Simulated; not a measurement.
# Mg(0001) + 1 ML S (top) / vacuum / Mg(0001): current against voltage, part 2 of 2

Does a monolayer on one electrode make the current depend on the sign of the bias? Case: Mg(0001) + 1 ML S (top) / vacuum / Mg(0001).

unnamed code; plane-wave DFT, PBE, PAW files; relaxation of a short slab with its outermost layers held (the session's first sound run).

So far. Step 2 (Relaxing the junction's middle): The largest force component on a free atom ends at 0.0064 eV/Å, under the tolerance of 0.03, after 5 steps.

## Step 3: Under bias

Bulk layers are now laid under and over the relaxed middle, so that the leads repeat exactly. The density is solved on a 7×7 mesh with one point along the slab's normal, since vacuum closes the cell; the transmission takes a finer 16×16 mesh, because tunnelling weighs small parts of the zone. The current is taken at 300 K, and the energy step of 0.036 eV resolves that Fermi function; the density is filled with the wider smearing of 0.1 eV, which the coarser mesh needs. The outer part of each lead acts as a reservoir. Both signs of the bias are run because the two electrodes differ.

This step: plane-wave DFT, PBE, PAW files; density and current solved under bias between two reservoirs (Landauer), middle relaxed in a short slab, bulk layers laid on.

System of this step: Mg(0001) + 1 ML S (top) / vacuum / Mg(0001). The cell holds 22 atoms: 21 Mg and 1 S. Its edges and angles: a = 3.209 Å, b = 3.209 Å, c = 71.138 Å, α = 90.0°, β = 90.0°, γ = 120.0°. It derives from Mg. Regions: left lead, 12 atoms (11 Mg and 1 S); right lead, 10 atoms (10 Mg). Vacuum lies along c.

Contents of input.yaml:

```yaml
crystal:
  lattice:
    - [3.20927, 0.0, 0.0]
    - [-1.604635, 2.7793093476, 0.0]
    - [0.0, 0.0, 71.1383039706]
  atoms:
    - { symbol: Mg, position: [0.0, 0.0, 0.0983998719] }
    - { symbol: Mg, position: [0.3333333333, 0.6666666667, 0.1350210008] }
    - { symbol: Mg, position: [0.0, 0.0, 0.1716421297] }
    - { symbol: Mg, position: [0.3333333333, 0.6666666667, 0.2082632587] }
    - { symbol: Mg, position: [0.0, 0.0, 0.2448843876] }
    - { symbol: Mg, position: [0.3333333333, 0.6666666667, 0.2815055165] }
    - { symbol: Mg, position: [0.0, 0.0, 0.3181266454] }
    - { symbol: Mg, position: [0.3333333333, 0.6666666667, 0.3547477743] }
    - { symbol: Mg, position: [0.0, 0.0, 0.3913689032] }
    - { symbol: Mg, position: [0.3333333333, 0.6666666667, 0.4275268592] }
    - { symbol: Mg, position: [0.0, 0.0, 0.4632945876] }
    - { symbol: S, position: [0.0, 0.0, 0.4964928895] }
    - { symbol: Mg, position: [0.0, 0.0, 0.5709629261] }
    - { symbol: Mg, position: [0.3333333333, 0.6666666667, 0.6086310968] }
    - { symbol: Mg, position: [0.0, 0.0, 0.6452522257] }
    - { symbol: Mg, position: [0.3333333333, 0.6666666667, 0.6818733546] }
    - { symbol: Mg, position: [0.0, 0.0, 0.7184944835] }
    - { symbol: Mg, position: [0.3333333333, 0.6666666667, 0.7551156124] }
    - { symbol: Mg, position: [0.0, 0.0, 0.7917367413] }
    - { symbol: Mg, position: [0.3333333333, 0.6666666667, 0.8283578703] }
    - { symbol: Mg, position: [0.0, 0.0, 0.8649789992] }
    - { symbol: Mg, position: [0.3333333333, 0.6666666667, 0.9016001281] }
kpoints:
  mp_grid: { grid: [7, 7, 1] }
hamiltonian:
  xc: pbe
scf:
  occupations: { method: fermi_dirac, width: 0.1 }
  max_iter: 80
output:
  current_voltage:
    leads: [[3, 5], [17, 19]]
    bias: [0.5, -0.5, 1.0, -1.0]
    kmesh: [16, 16]
    de: 0.036
    electrode_ends: [11, 12]
  write_potential: true
  write_density: true
  volumetric_format: npy
  elf: true
```

Run with:

```sh
dft run input.yaml --threads 8 --pin off --max-ram 14336MiB --backend cpu --events-out ev --progress --plain --runs-dir out
```

Numbers of over 12 decimals in the logs are rounded to 6 here.

Log:

```text
[...]
Crystal: 22 atoms, lattice volume = 634.522 Å³
Basis set: ecut = 420 eV, 12609 PW (Γ)
Bands: 130, of which v1, the nominal top of the filled ones, is band 108 counted from 1 (107 counted from 0)
Symmetry: 6 space group operations
[...]
k-points: 8 of 49 (time reversal used)
[...]
SCF iter   1: F=—  HF=-41303.846788 eV  |F-HF|=—  |Δ(HF+E_count)|=         —  Δρ=1.98e-2  dr2=8.25e2  ethr=1.77e-3  ⟨swp⟩=10.9  Hψ=4705  notcnv=0  defer=21
[...]
SCF iter   9: F=-41300.655357 eV  HF=-41300.655357 eV  |F-HF|=7.68e-9  |Δ(HF+E_count)|=   1.61e-9  Δρ=4.89e-7  dr2=8.56e-9  ethr=3.91e-11  ⟨swp⟩=1.4  Hψ=2578  notcnv=0
SCF 1 converged in 9 iterations: F = -41300.655357 eV  dr2 = 8.56e-9
[...]
bias +0 V, iteration  1: dr2 2.68e-2 eV, mean Fermi level 3.7405 eV
bias +0 V, iteration  2: dr2 4.04e-4 eV, mean Fermi level 3.7441 eV
bias +0 V, iteration  3: dr2 5.90e-5 eV, mean Fermi level 3.7442 eV
bias +0 V, iteration  4: dr2 1.87e-6 eV, mean Fermi level 3.7445 eV
bias +0 V, iteration  5: dr2 9.16e-8 eV, mean Fermi level 3.7445 eV
bias +0.5 V, iteration  1: dr2 9.09e1 eV, mean Fermi level 3.6736 eV
bias +0.5 V, iteration  2: dr2 4.36e0 eV, mean Fermi level 3.7320 eV
bias +0.5 V, iteration  3: dr2 9.20e-2 eV, mean Fermi level 3.7291 eV
bias +0.5 V, iteration  4: dr2 4.23e-3 eV, mean Fermi level 3.7316 eV
bias +0.5 V, iteration  5: dr2 2.02e-4 eV, mean Fermi level 3.7315 eV
bias +0.5 V, iteration  6: dr2 1.17e-4 eV, mean Fermi level 3.7308 eV
bias +0.5 V, iteration  7: dr2 6.55e-6 eV, mean Fermi level 3.7309 eV
bias +0.5 V, iteration  8: dr2 1.68e-6 eV, mean Fermi level 3.7309 eV
bias +0.5 V, iteration  9: dr2 7.12e-8 eV, mean Fermi level 3.7309 eV
bias -0.5 V, iteration  1: dr2 1.00e-3 eV, mean Fermi level 3.7573 eV
bias -0.5 V, iteration  2: dr2 1.47e-4 eV, mean Fermi level 3.7588 eV
bias -0.5 V, iteration  3: dr2 1.46e-5 eV, mean Fermi level 3.7592 eV
bias -0.5 V, iteration  4: dr2 7.35e-7 eV, mean Fermi level 3.7595 eV
bias -0.5 V, iteration  5: dr2 3.39e-8 eV, mean Fermi level 3.7595 eV
bias +1 V, iteration  1: dr2 3.17e-3 eV, mean Fermi level 3.7126 eV
bias +1 V, iteration  2: dr2 6.66e-4 eV, mean Fermi level 3.7152 eV
bias +1 V, iteration  3: dr2 5.26e-5 eV, mean Fermi level 3.7158 eV
bias +1 V, iteration  4: dr2 5.49e-6 eV, mean Fermi level 3.7161 eV
bias +1 V, iteration  5: dr2 9.76e-7 eV, mean Fermi level 3.7162 eV
bias +1 V, iteration  6: dr2 7.68e-8 eV, mean Fermi level 3.7162 eV
bias -1 V, iteration  1: dr2 3.04e-3 eV, mean Fermi level 3.7710 eV
bias -1 V, iteration  2: dr2 2.49e-4 eV, mean Fermi level 3.7730 eV
bias -1 V, iteration  3: dr2 2.23e-5 eV, mean Fermi level 3.7735 eV
bias -1 V, iteration  4: dr2 1.32e-6 eV, mean Fermi level 3.7737 eV
bias -1 V, iteration  5: dr2 8.44e-8 eV, mean Fermi level 3.7737 eV
transmission: 141 of 1410 steps passed
transmission: 282 of 1410 steps passed
[...]
transmission: 1410 of 1410 steps passed
[...]
SCF converged after 9 iterations
Free energy (F): -41300.655357 eV
[...]
Internal energy: -41300.325961 eV  (E = F + TS)
E sigma→0 (E₀):  -41300.490659 eV
Entropy (-TS):   -0.329396 eV (-14.973 meV/atom)
Fermi energy:    3.743519 eV
[...]
--- Band table (eV; the first three rows and the last of 8) ---
  k-point 0: bands = [... 104 lower, 1.2570, 1.6458, 2.0333, 2.3549, 2.9830, 3.4939, 3.8984, 4.5363, ... 18 higher]
  k-point 1: bands = [... 104 lower, 1.6078, 2.0299, 2.3959, 2.7231, 3.3069, 3.7997, 3.8689, 4.2986, ... 18 higher]
  k-point 2: bands = [... 104 lower, 2.2423, 2.6696, 3.1539, 3.4843, 3.8256, 4.2577, 4.3620, 4.9115, ... 18 higher]
  k-point 7: bands = [... 104 lower, 3.9803, 4.0610, 4.0826, 4.0995, 4.1081, 4.1390, 4.1771, 4.2267, ... 18 higher]
--- Current–voltage curve ---
  leads      : [3, 5] from 7.00 to 27.84 and [17, 19] from 43.30 to 64.14 Å, reservoirs outside 20.26 and 50.88
  electrodes : end at 35.32 and 40.62 Å
  density    : 176 bands, filled at a thermal energy of 1.000e-1 eV; current at 300 K
  bias (V)   current (A)   every other point   every other energy   edges, levels   drop (V)   electrons moved   misfit (meV)   iterations
        +0      0.0000e0            0.0000e0             0.0000e0        0.0000e0     +0.000            0.00e0           57.7   5
      +0.5     2.0606e-7           2.0899e-7            2.0608e-7      1.6084e-11     +0.495           8.62e-3           57.6   9
      -0.5    -1.4079e-7          -1.5269e-7           -1.4070e-7      9.2003e-11     -0.495          -8.67e-3           56.5   5
        +1     4.5916e-7           4.7770e-7            4.5834e-7      1.3477e-11     +0.991           1.72e-2           57.9   6
        -1    -2.5528e-7          -2.4261e-7           -2.5505e-7      1.3899e-11     -0.991          -1.74e-2           57.3   5
  At 0 V the conductance is 3.2663e-7 S, 3.6620e12 S/m².
```

Elapsed: 4 min, on 8 threads of Arm Neoverse V2, shared host; peak memory 4 GiB.

The column dr2 measures how far the density is from self-consistency, as an energy; F and HF (Harris–Foulkes) agree once it is small.

Numbers from this step:

| Quantity | Value |
| --- | --- |
| free energy | -41300.6554 eV |
| energy at zero smearing | -41300.4907 eV |
| Fermi energy | 3.744 eV |
| conductance at 0 V | 3.66e12 S/m² |
| conductance at 0 V per cell | 0.004216 G₀ |
| current at 0.5 V | 2.06e-7 A |
| voltage drop at 0.5 V | 0.4953 V |
| current at -0.5 V | -1.41e-7 A |
| voltage drop at -0.5 V | -0.4954 V |
| current at 1 V | 4.59e-7 A |
| voltage drop at 1 V | 0.9907 V |
| current at -1 V | -2.55e-7 A |
| voltage drop at -1 V | -0.9911 V |
| cell area | 8.920 Å² |
| I/V at the lowest positive bias, per cell | 0.005319 G₀ |

Cell area 8.920 Å². Current through one cell, I against bias:

| bias (V) | current through one cell, I (nA) |
| --- | --- |
| -1.000 | -255 |
| -0.500 | -141 |
| 0.000 | 0 |
| 0.500 | 206 |
| 1.000 | 459 |

Curves for up to five of the biases; the window between the two Fermi levels is ±V/2. The transmission per spin, zone mean by energy, zero at the mean Fermi level; read off at these points:

| energy (eV) | 0 V | 0.5 V | -0.5 V | 1 V | -1 V |
| --- | --- | --- | --- | --- | --- |
| -0.792 | - | - | - | 0.00366 | 0.00301 |
| -0.684 | - | - | - | 0.00499 | 0.00147 |
| -0.576 | - | - | - | 0.00351 | 0.00199 |
| -0.468 | - | 0.00447 | 0.00266 | 0.00454 | 0.00246 |
| -0.324 | - | 0.00487 | 0.00227 | 0.00499 | 0.00271 |
| -0.216 | 0.00423 | 0.00517 | 0.00286 | 0.00566 | 0.00336 |
| -0.108 | 0.00381 | 0.00639 | 0.00331 | 0.00601 | 0.00249 |
| 0.000 | 0.00416 | 0.00570 | 0.00398 | 0.00582 | 0.00331 |
| 0.108 | 0.00497 | 0.00436 | 0.00356 | 0.00733 | 0.00294 |
| 0.216 | 0.00583 | 0.00463 | 0.00411 | 0.00795 | 0.00339 |
| 0.324 | - | 0.00593 | 0.00453 | 0.00736 | 0.00380 |
| 0.468 | - | 0.00752 | 0.00461 | 0.00613 | 0.00460 |
| 0.576 | - | - | - | 0.00848 | 0.00408 |
| 0.684 | - | - | - | 0.00899 | 0.00484 |
| 0.792 | - | - | - | 0.0108 | 0.00526 |

Table of open channels of the leads at 0 V, zone mean by energy, zero at the Fermi level:

| energy (eV) | channels left | channels right |
| --- | --- | --- |
| -0.288 | 0.824 | 0.824 |
| -0.252 | 0.824 | 0.824 |
| -0.216 | 0.871 | 0.871 |
| -0.180 | 0.895 | 0.895 |
| -0.144 | 0.941 | 0.941 |
| -0.108 | 0.941 | 0.941 |
| -0.072 | 0.941 | 0.941 |
| -0.036 | 0.941 | 0.941 |
| 0.000 | 0.918 | 0.941 |
| 0.036 | 1.06 | 1.06 |
| 0.072 | 1.06 | 1.06 |
| 0.108 | 0.965 | 0.965 |
| 0.144 | 0.988 | 0.941 |
| 0.180 | 1.08 | 1.08 |
| 0.216 | 1.01 | 1.01 |
| 0.252 | 1.01 | 1.01 |
| 0.288 | 0.965 | 1.01 |

Table of Hartree potential energy less that at 0 V, planar mean by z:

| z (Å) | 0.5 V (eV) | -0.5 V (eV) | 1 V (eV) | -1 V (eV) |
| --- | --- | --- | --- | --- |
| 0.0 | -0.0238 | 0.00777 | -0.0414 | 0.0203 |
| 2.5 | 0.103 | -0.118 | 0.209 | -0.229 |
| 5.0 | 0.219 | -0.223 | 0.438 | -0.448 |
| 7.5 | 0.235 | -0.235 | 0.470 | -0.469 |
| 10.0 | 0.236 | -0.235 | 0.471 | -0.468 |
| 12.5 | 0.236 | -0.238 | 0.471 | -0.475 |
| 15.0 | 0.236 | -0.235 | 0.471 | -0.471 |
| 17.5 | 0.236 | -0.228 | 0.470 | -0.458 |
| 20.0 | 0.236 | -0.229 | 0.470 | -0.459 |
| 22.5 | 0.236 | -0.234 | 0.470 | -0.468 |
| 25.0 | 0.236 | -0.234 | 0.470 | -0.469 |
| 27.5 | 0.235 | -0.234 | 0.469 | -0.469 |
| 30.0 | 0.235 | -0.233 | 0.468 | -0.467 |
| 32.5 | 0.236 | -0.234 | 0.470 | -0.470 |
| 35.0 | 0.234 | -0.233 | 0.468 | -0.468 |
| 37.5 | 0.0265 | -0.0201 | 0.0563 | -0.0365 |
| 40.0 | -0.270 | 0.271 | -0.540 | 0.540 |
| 42.5 | -0.264 | 0.264 | -0.528 | 0.527 |
| 45.0 | -0.264 | 0.264 | -0.528 | 0.527 |
| 47.5 | -0.262 | 0.264 | -0.526 | 0.526 |
| 50.0 | -0.261 | 0.265 | -0.523 | 0.529 |
| 52.5 | -0.254 | 0.264 | -0.511 | 0.528 |
| 55.0 | -0.261 | 0.265 | -0.525 | 0.530 |
| 57.5 | -0.266 | 0.265 | -0.534 | 0.530 |
| 60.0 | -0.266 | 0.266 | -0.530 | 0.530 |
| 62.5 | -0.265 | 0.266 | -0.526 | 0.531 |
| 65.0 | -0.263 | 0.268 | -0.532 | 0.534 |
| 67.5 | -0.206 | 0.191 | -0.403 | 0.384 |
| 70.0 | -0.0815 | 0.0653 | -0.155 | 0.134 |

ELF in the ca plane at fractional y = 1.000, with atoms of Mg and S within 0.2 Å of it. It is the smooth field of the valence electrons, not physical close to the nuclei.

Values, 5 rows by 16 columns, each cell a mean:
```
0.48 0.23 0.22 0.55 0.58 0.49 0.22 0.24 0.76 0.59 0.83 0.19 0.07 0.20 0.30 0.20
0.48 0.27 0.28 0.48 0.18 0.46 0.35 0.14 0.47 0.66 0.46 0.05 0.08 0.46 0.28 0.33
0.43 0.52 0.50 0.39 0.05 0.39 0.60 0.27 0.18 0.27 0.12 0.01 0.08 0.55 0.66 0.52
0.50 0.18 0.19 0.52 0.30 0.48 0.24 0.13 0.62 0.78 0.63 0.09 0.08 0.37 0.17 0.24
0.47 0.26 0.25 0.55 0.62 0.47 0.24 0.26 0.77 0.43 0.86 0.21 0.07 0.17 0.32 0.22
```
Columns run along c (16.0 Å, from fractional 0.37 to 0.59 of the cell), rows up along a (3.2 Å). Atoms in or near the plane, at fractional coordinates: Mg at (0.39, 0.00), Mg at (0.46, 0.00), S at (0.50, 0.00), Mg at (0.57, 0.00).

Valence density in the ca plane at fractional y = 1.000, with atoms of Mg and S within 0.2 Å of it. It is the smooth field of the valence electrons, not physical close to the nuclei.

Ten steps, logarithmic in the rise over the least value, from '0' (0 e/Å³) to '9' (25 e/Å³), each cell a mean:
```
00027862000000000278721233332100000000168720
00002320000000000023211223321000000000023200
00000000000000000000000111110000000000000000
00000000000000000000000000000000000000000000
00000000000000000000000011100000000000000000
00001100000000000001000122221000000000001100
00015641000000000146411233332000000000146510
00038972000000000389822332232100000000289830
```
Columns run along c (16.0 Å, from fractional 0.37 to 0.59 of the cell), rows up along a (3.2 Å). Atoms in or near the plane, at fractional coordinates: Mg at (0.39, 0.00), Mg at (0.46, 0.00), S at (0.50, 0.00), Mg at (0.57, 0.00).

Electrostatic potential energy in the ca plane at fractional y = 1.000, with atoms of Mg and S within 0.2 Å of it. With pseudopotentials it is smooth inside the atoms' cores, unlike the true potential.

Values in eV, 5 rows by 16 columns, each cell a mean:
```
  4 -26 -23   4   4   4 -20 -28  -6 -29   0   9   7   2 -35 -13
  4   0   1   4   0   4   1   0   5   0   8   9   8   5  -1   2
  4   4   4   3  -3   3   4   4   7   8   9   9   8   6   4   5
  4  -4  -3   4   2   4  -3  -5   3  -9   6   9   8   4  -7   0
  4 -34 -31   4   5   4 -27 -37  -9 -30  -2   9   7   1 -46 -18
```
Columns run along c (16.0 Å, from fractional 0.37 to 0.59 of the cell; values clipped at the 3rd and 97th percentile), rows up along a (3.2 Å). Atoms in or near the plane, at fractional coordinates: Mg at (0.39, 0.00), Mg at (0.46, 0.00), S at (0.50, 0.00), Mg at (0.57, 0.00).

The biased cycles converged, and the potential of a lead differs from one period to the next by at most 58 meV, more than the few hundredths of an eV wanted.

By hand: at 1 V the transmission averages 0.00604 per spin between −V/2 and V/2, so I ≈ G0 T V = 7.748×10⁻⁵ S × 0.00604 × 1 V = 4.7e-7 A, against 4.6e-7 A from the program's sum.

## Step 4: Slope of the curve

This step: plane-wave DFT, PBE, PAW files; density and current solved under bias between two reservoirs (Landauer), differences of the sweep.

Table of dI/dV by differences by bias:

| bias (V) | dI/dV by differences (G0 a cell) |
| --- | --- |
| -0.750 | 0.00296 |
| -0.250 | 0.00363 |
| 0.250 | 0.00532 |
| 0.750 | 0.00653 |

Rectification, by row:

| \|V\| (V) | I(+V) / \|I(-V)\| |
| --- | --- |
| 0.5 | 1.464 |
| 1 | 1.799 |

## Step 5: What came out

| Property | Result |
| --- | --- |
| conductance at 0 V | 3.7e12 S/m² |
| current density at -1 V | -2.86e12 A/m² |
| current density at -0.5 V | -1.58e12 A/m² |
| current density at 0.5 V | 2.31e12 A/m² |
| current density at 1 V | 5.15e12 A/m² |
| voltage drop at 1 V | 0.991 V |

The junction passes 5.1e12 A/m² at 1 V and has a conductance of 3.7e12 S/m² at 0 V. With 0.0042 G0 per surface cell the junction is in the tunnelling regime. 99.1 % of the bias falls between the cuts in the two leads at 1 V, the rest at the reservoirs. From 0.5 to 1 V in size, I/V changes by a factor of 1.1 on the positive branch (near linear) and 0.91 on the negative one (near linear). The conductance at 0 V is 0.79 times I/V at 0.5 V: the 0 V transmission averaged over ±0.25 eV is 0.0045; the step from there to 0.0053 is the change of the transmission under bias. At ±1 V the current is 1.8 times larger when the lower lead has the higher Fermi level, and the half mesh gives the same sense (2.0). The leads' potential fails to repeat by up to 58 meV, more than the few hundredths of an eV wanted. On every other k-point the current differs by up to 8.5 % (at -0.5 V), a sign, though no proof, that the mesh serves. After relaxation the S layer stands 2.4 Å over the lower face and 5.3 Å under the upper one. A full monolayer in a 1×1 cell is an idealisation; many of these adsorbates order at lower coverage.

[Logs are printed without paths, hosts, clocks, repeated set-up lines and the standing remarks that a program may print on its own settings, such as how far it seeks lower states.]

[Hosts, paths, dates, database ids (printed as entryN), source tags and the programs' standing remarks are cut or masked in the printed files.]
